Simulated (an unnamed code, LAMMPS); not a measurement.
# Site preference of a vacancy of O in amorphous SiO1.7 (154 atoms), part 3 of 3

Aim: make a vacancy of O at several sites of amorphous SiO1.7 (154 atoms), relax each, and compare their energies.

unnamed code; Kohn-Sham DFT, PBEsol, PAW (set soft_1), plane waves.

The cell: 57 Si and 97 O. The quench rate of 1000 K/ps is orders of magnitude faster than experiment. The starting topology of bonds comes from the classical model. Only the Γ point is sampled, in a cell whose shortest periodic width is 13 Å.

So far. Step 3 (Relaxation): The relaxation converged after 42 steps, 49.1 eV below its start, with a largest force component of 0.046 eV/Å. Step 5 (Vacancy of O, site O87): The relaxation converged after 6 steps, 0.360 eV below its start, with a largest force component of 0.049 eV/Å.

## (6) Vacancy of O, site O64

The site has 3 bonded neighbours (Si3) at 1.83 Å on average. 

The input, input.yaml:

```yaml
crystal:
  lattice:
    - [13.3125, 0.0, 0.0]
    - [0.0, 13.3125, 0.0]
    - [0.0, 0.0, 13.3125]
  atoms:
    [... atom lines 1 to 60 left out ...]
    - { symbol: O, position: [0.99054, 0.52973, 0.74973] }
    - { symbol: O, position: [0.98141, 0.02285, 0.6232] }
    - { symbol: O, position: [0.68223, 0.5739, 0.80722] }
    - { symbol: O, position: [0.43195, 0.58387, 0.11107] }
    - { symbol: O, position: [0.27793, 0.5782, 0.23526] }
    - { symbol: O, position: [0.8067, 0.19371, 0.20888] }
    - { symbol: O, position: [0.01375, 0.54578, 0.55626] }
    [... atom lines 68 to 153 left out ...]
kpoints:
  mp_grid: { grid: [1, 1, 1] }
hamiltonian:
  xc: pbesol
  pseudopotentials: { kind: paw, paw: { folder: soft_1 }, xc_functional: pbe }
scf:
  occupations: { method: fermi_dirac, width: 0.025 }
output:
  forces: true
  eigenvalues: true
relax:
  f_tol: 0.05
  max_steps: 90
```

Started as:

```console
$ dft run input.yaml --threads 8 --pin off --max-ram 15872MiB --backend cpu --events-out ev --progress --plain --runs-dir out
```

Numbers of over 12 decimals in the logs are rounded to 6 here.

Output:

```text
[...]
Crystal: 153 atoms, lattice volume = 2359.277 Å³
Basis set: ecut = 420 eV, 46297 PW (Γ), exchange–correlation on 180×180×180 points (8 copies of the dense FFT grid, shifted against one another)
Bands: 555, of which v1, the nominal top of the filled ones, is band 402 counted from 1 (401 counted from 0)
Symmetry: 1 space group operations
[...]
k-points: 1
[...]
SCF iter   1: F=—  HF=-89444.120545 eV  |F-HF|=—  |Δ(HF+E_count)|=         —  Δρ=9.87e-2  dr2=2.23e2  ethr=3.10e-3  ⟨swp⟩=6.0  Hψ=2501  notcnv=0  defer=98
[...]
SCF iter   9: F=—  HF=-89383.283593 eV  |F-HF|=—  |Δ(HF+E_count)|=   4.98e-4  Δρ=7.14e-5  dr2=1.14e-4  ethr=4.33e-8  ⟨swp⟩=2.0  Hψ=795  notcnv=0  defer=148
SCF iter  10: F=-89383.283655 eV  HF=-89383.283641 eV  |F-HF|=1.39e-5  |Δ(HF+E_count)|=   4.83e-5  Δρ=1.68e-5  dr2=8.46e-6  ethr=7.77e-9  ⟨swp⟩=15.0  Hψ=3964  notcnv=0
SCF 1 converged in 10 iterations: F = -89383.283655 eV  dr2 = 8.46e-6
[...]
relax step   1: F+E_penalty+E_count = -89383.28365518 eV  Δ(F+E_penalty+E_count) = +0.000e0 eV  max|allowed force component| = 1.111e0 eV/Å  Δτ_max = 0.0000 Å  (10 SCF iters, dr2 threshold 6.25e-5 eV, accepted)
[...]
relax step   2: F+E_penalty+E_count = -89383.51702259 eV  Δ(F+E_penalty+E_count) = -2.334e-1 eV  max|allowed force component| = 7.790e-1 eV/Å  Δτ_max = 0.1520 Å  (6 SCF iters, dr2 threshold 7.72e-5 eV, accepted)
[...]
relax step   3: F+E_penalty+E_count = -89383.66207214 eV  Δ(F+E_penalty+E_count) = -1.450e-1 eV  max|allowed force component| = 4.977e-1 eV/Å  Δτ_max = 0.1298 Å  (7 SCF iters, dr2 threshold 3.79e-5 eV, accepted)
relax step   4: F+E_penalty+E_count = -89383.75009937 eV  Δ(F+E_penalty+E_count) = -8.803e-2 eV  max|allowed force component| = 3.638e-1 eV/Å  Δτ_max = 0.1082 Å  (8 SCF iters, dr2 threshold 1.00e-4 eV, accepted)
relax step   5: F+E_penalty+E_count = -89383.81584884 eV  Δ(F+E_penalty+E_count) = -6.575e-2 eV  max|allowed force component| = 3.243e-1 eV/Å  Δτ_max = 0.1754 Å  (7 SCF iters, dr2 threshold 5.40e-5 eV, accepted)
relax step   6: F+E_penalty+E_count = -89383.84654868 eV  Δ(F+E_penalty+E_count) = -3.070e-2 eV  max|allowed force component| = 3.117e-1 eV/Å  Δτ_max = 0.1289 Å  (6 SCF iters, dr2 threshold 5.62e-5 eV, accepted)
relax step   7: F+E_penalty+E_count = -89383.88109418 eV  Δ(F+E_penalty+E_count) = -3.455e-2 eV  max|allowed force component| = 1.718e-1 eV/Å  Δτ_max = 0.0546 Å  (5 SCF iters, dr2 threshold 7.72e-5 eV, accepted)
relax step   8: F+E_penalty+E_count = -89383.90139676 eV  Δ(F+E_penalty+E_count) = -2.030e-2 eV  max|allowed force component| = 1.504e-1 eV/Å  Δτ_max = 0.0414 Å  (6 SCF iters, dr2 threshold 8.96e-6 eV, accepted)
relax step   9: F+E_penalty+E_count = -89383.91834785 eV  Δ(F+E_penalty+E_count) = -1.695e-2 eV  max|allowed force component| = 1.107e-1 eV/Å  Δτ_max = 0.0672 Å  (7 SCF iters, dr2 threshold 6.87e-6 eV, accepted)
relax step  10: F+E_penalty+E_count = -89383.93038703 eV  Δ(F+E_penalty+E_count) = -1.204e-2 eV  max|allowed force component| = 9.797e-2 eV/Å  Δτ_max = 0.0429 Å  (6 SCF iters, dr2 threshold 6.64e-6 eV, accepted)
relax step  11: F+E_penalty+E_count = -89383.94360341 eV  Δ(F+E_penalty+E_count) = -1.322e-2 eV  max|allowed force component| = 1.152e-1 eV/Å  Δτ_max = 0.0616 Å  (7 SCF iters, dr2 threshold 5.20e-6 eV, accepted)
relax step  12: F+E_penalty+E_count = -89383.95685827 eV  Δ(F+E_penalty+E_count) = -1.325e-2 eV  max|allowed force component| = 1.486e-1 eV/Å  Δτ_max = 0.0639 Å  (6 SCF iters, dr2 threshold 1.04e-5 eV, accepted)
relax step  13: F+E_penalty+E_count = -89383.97136399 eV  Δ(F+E_penalty+E_count) = -1.451e-2 eV  max|allowed force component| = 1.101e-1 eV/Å  Δτ_max = 0.0905 Å  (6 SCF iters, dr2 threshold 2.21e-5 eV, accepted)
relax step  14: F+E_penalty+E_count = -89383.99670179 eV  Δ(F+E_penalty+E_count) = -2.534e-2 eV  max|allowed force component| = 3.164e-1 eV/Å  Δτ_max = 0.1320 Å  (8 SCF iters, dr2 threshold 6.64e-6 eV, accepted)
relax step  15: F+E_penalty+E_count = -89384.11082897 eV  Δ(F+E_penalty+E_count) = -1.141e-1 eV  max|allowed force component| = 7.898e-1 eV/Å  Δτ_max = 0.1930 Å  (7 SCF iters, dr2 threshold 5.49e-5 eV, accepted)
relax step  16: F+E_penalty+E_count = -89384.25399128 eV  Δ(F+E_penalty+E_count) = -1.432e-1 eV  max|allowed force component| = 6.970e-1 eV/Å  Δτ_max = 0.1822 Å  (6 SCF iters, dr2 threshold 1.00e-4 eV, accepted)
relax step  17: F+E_penalty+E_count = -89384.08088864 eV  Δ(F+E_penalty+E_count) = +1.731e-1 eV  max|allowed force component| = 3.181e0 eV/Å  Δτ_max = 0.1914 Å  (6 SCF iters, dr2 threshold 1.00e-4 eV, rejected (line search))
relax step  18: F+E_penalty+E_count = -89384.30596417 eV  Δ(F+E_penalty+E_count) = -5.197e-2 eV  max|allowed force component| = 5.594e-1 eV/Å  Δτ_max = 0.0957 Å  (10 SCF iters, accepted)
relax step  19: F+E_penalty+E_count = -89384.34019855 eV  Δ(F+E_penalty+E_count) = -3.423e-2 eV  max|allowed force component| = 2.968e-1 eV/Å  Δτ_max = 0.0933 Å  (5 SCF iters, dr2 threshold 1.00e-4 eV, accepted)
relax step  20: F+E_penalty+E_count = -89384.35679544 eV  Δ(F+E_penalty+E_count) = -1.660e-2 eV  max|allowed force component| = 8.424e-2 eV/Å  Δτ_max = 0.0393 Å  (5 SCF iters, dr2 threshold 2.48e-5 eV, accepted)
[...]
relax step  21: F+E_penalty+E_count = -89384.36013776 eV  Δ(F+E_penalty+E_count) = -3.342e-3 eV  max|allowed force component| = 3.788e-2 eV/Å  Δτ_max = 0.0073 Å  (7 SCF iters, accepted)
SCF converged after 7 iterations
Free energy (F): -89384.360138 eV
[...]
Internal energy: -89384.360129 eV  (E = F + TS)
E sigma→0 (E₀):  -89384.360134 eV
Entropy (-TS):   -0.000008 eV (-0.000 meV/atom)
Fermi energy:    4.444053 eV
[...]
Σ components = -89384.360138   (vs F -89384.360138, Δ=0.00e0)
--- Forces (eV/Å), atoms counted from 1 ---
  atom   1  Si    -0.00322668    -0.00351493    -0.00689507
  atom   2  Si    -0.00644757     0.01417533     0.00797150
  atom   3  Si    -0.00263121    -0.00251116     0.00632459
  atom   4  Si     0.01244001     0.00021077     0.00104942
[...]
atom 153  O      0.00828237    -0.01625453    -0.00125062
  max |Σ_I F_I| component: 6.63e-5 eV/Å
--- Band table (eV) ---
[...]
--- Relaxed structure (21 steps of the walk, 20 accepted, 0 SCFs on fresh bases) ---
  F+E_penalty+E_count = -89384.36013776 eV   max|allowed force component| = 3.788e-2 eV/Å
  atoms:
    - { symbol: Si, position: [0.170414, 0.117389, 0.979995] }
    - { symbol: Si, position: [0.674975, 0.470973, 0.263707] }
    - { symbol: Si, position: [0.237402, 0.959812, 0.118993] }
    - { symbol: Si, position: [0.753589, 0.345052, 0.495260] }
[...]
- { symbol: O, position: [0.610389, 0.869237, 0.642522] }
```

Elapsed: 7.2 min, on 8 threads of Arm Neoverse V2, shared host; peak memory 3.4 GiB.

The relaxation converged after 21 steps, 1.08 eV below its start, with a largest force component of 0.038 eV/Å.

## (7) Vacancy of O, site O109

The site has 2 bonded neighbours (Si2) at 1.65 Å on average. 

Input and log are left out; they have the form of those shown for this kind of step.

Wall time 3.6 min (8 threads of Arm Neoverse V2, shared host); peak memory 3.4 GiB; 27 min of CPU time.

The relaxation converged after 10 steps, 0.779 eV below its start, with a largest force component of 0.031 eV/Å.

The surroundings of the place of the removed atom, after relaxation: 10 atoms, nearest first, with positions taken from that point. Atoms keep their numbers of the cell before the removal, where the removed atom was number 109.

| atom | x | y | z | distance (Å) | bonds |
| --- | --- | --- | --- | --- | --- |
| Si13 | 0.55 | 0.17 | 1.14 | 1.28 | 4 |
| Si49 | -1.32 | 0.63 | -0.37 | 1.51 | 4 |
| O87 | 1.70 | -0.77 | 0.73 | 2.00 | 1 |
| O137 | -0.48 | -0.35 | 2.44 | 2.51 | 2 |
| O94 | 0.99 | 1.73 | 1.58 | 2.54 | 2 |
| O105 | -2.41 | 0.53 | 1.09 | 2.70 | 3 |
| O129 | -1.16 | 2.29 | -0.86 | 2.70 | 2 |
| Si34 | -2.09 | -0.26 | 2.63 | 3.37 | 4 |
| O147 | -2.07 | -1.21 | -2.48 | 3.45 | 2 |
| Si23 | -3.22 | -0.06 | -1.72 | 3.65 | 5 |

The column of bonds counts only the pairs O-Si within 2.16 Å, Si-Si within 2.51 Å; other neighbours, such as metal atoms beside each other in a compound, aren't counted, and periodic images can show an atom twice.

The largest move is 0.96 Å, by O87.

## (8) Vacancy of O, site O74

The site has 2 bonded neighbours (Si2) at 1.67 Å on average. 

Input and log are left out; they have the form of those shown for this kind of step.

Wall time 6.6 min (8 threads of Arm Neoverse V2, shared host); peak memory 3.4 GiB; 50 min of CPU time.

The relaxation converged after 20 steps, 0.717 eV below its start, with a largest force component of 0.028 eV/Å.

## (9) Vacancy of O, site O71

The site has 2 bonded neighbours (Si2) at 1.66 Å on average. 

Input and log are left out; they have the form of those shown for this kind of step.

It took 3.9 min on 8 threads of Arm Neoverse V2, shared host; peak memory 3.4 GiB; 29 min of CPU time.

The relaxation converged after 10 steps, 0.400 eV below its start, with a largest force component of 0.044 eV/Å.

## (10) Vacancy of O, site O135

The site has 2 bonded neighbours (Si2) at 1.65 Å on average. 

Input and log are left out; they have the form of those shown for this kind of step.

It took 16 min on 8 threads of Arm Neoverse V2, shared host; peak memory 3.4 GiB.

The relaxation converged after 41 steps, 4.40 eV below its start, with a largest force component of 0.039 eV/Å.

The surroundings of the place of the removed atom, after relaxation: 14 atoms, nearest first, with positions taken from that point. Atoms keep their numbers of the cell before the removal, where the removed atom was number 135.

| atom | x | y | z | distance (Å) | bonds |
| --- | --- | --- | --- | --- | --- |
| O93 | 0.58 | 0.93 | 0.00 | 1.10 | 2 |
| Si53 | 1.08 | -0.67 | 0.43 | 1.34 | 2 |
| Si9 | -0.68 | 1.96 | 0.08 | 2.08 | 4 |
| Si40 | 0.09 | -1.64 | -1.50 | 2.23 | 4 |
| O121 | -0.64 | -0.60 | -2.52 | 2.67 | 2 |
| O130 | -1.68 | 1.73 | 1.34 | 2.75 | 2 |
| O92 | -1.19 | -2.37 | -0.77 | 2.76 | 2 |
| Si12 | -2.44 | 1.88 | -1.56 | 3.45 | 4 |
| O143 | -0.20 | 3.51 | 0.23 | 3.52 | 2 |
| O62 | -0.06 | 1.45 | 3.34 | 3.64 | 2 |
| O78 | 2.26 | 1.72 | -2.34 | 3.68 | 2 |
| Si38 | -1.63 | 1.67 | 2.95 | 3.77 | 4 |
| Si25 | 3.17 | -2.06 | 0.17 | 3.78 | 2 |
| Si6 | -2.78 | -2.53 | -0.49 | 3.79 | 4 |

The column of bonds counts only the pairs O-Si within 2.12 Å, Si-Si within 2.51 Å; other neighbours, such as metal atoms beside each other in a compound, aren't counted, and periodic images can show an atom twice.

The largest move is 1.75 Å, by O98.

## (11) The sites compared

All these cells hold the same atoms, so their energies can be compared with no chemical potential.

| site | neighbours | mean distance (Å) | atoms within 6 Å | energy over the best site (eV) | before relaxation (eV) | gain on relaxing (eV) |
| --- | --- | --- | --- | --- | --- | --- |
| O135 | Si2 | 1.65 | 58 | 0.00 | 1.22 | 4.40 |
| O87 | Si | 1.55 | 52 | 2.82 | 0.00 | 0.36 |
| O71 | Si2 | 1.66 | 57 | 3.32 | 0.54 | 0.40 |
| O109 | Si2 | 1.65 | 51 | 3.61 | 1.21 | 0.78 |
| O64 | Si3 | 1.83 | 66 | 3.84 | 1.74 | 1.08 |
| O74 | Si2 | 1.67 | 67 | 4.02 | 1.55 | 0.72 |

Neighbours are those of the relaxed host within 2.16 Å (O-Si); other pairs aren't counted.

## (12) Outcome

The cheapest site is O135 (2 neighbours, Si2); the dearest, O74 (2 neighbours, Si2), costs 4.0 eV more. By coordination the energies over the best site are 2.82 eV with 1 neighbour, 0.00 to 4.02 eV with 2 neighbours and 3.84 eV with 3 neighbours. The chemistry differs between sites, which can decide the order more than coordination does: at O135 O moved to within 1.1 Å of the empty place. At O135 (largest move 1.7 Å) other atoms changed place, so the end state is more than the plain defect. Relaxation changes the order: the best site before relaxing was O87.

Caveats: Defects are neutral and interact with their images. The defect cells ran without spin polarisation, so cut bonds can't carry moments. In a disordered cell the relaxation can also rearrange atoms far from the site. Only 6 of the 97 O sites were tried; unless symmetry makes the others alike to these, a cheaper one may exist. The stress is far from hydrostatic: its diagonal is -6.4, -1.8, -6.1 GPa, compression counted positive. The pressure of -4.8 GPa says that the cell would shrink at this level of theory.

The DFT runs together took 51 min of wall time.

[Logs are printed without paths, hosts, clocks, repeated set-up lines and the standing remarks that a program may print on its own settings, such as how far it seeks lower states.]

[Hosts, paths, dates, database ids (printed as entryN), source tags and the programs' standing remarks are cut or masked in the printed files.]
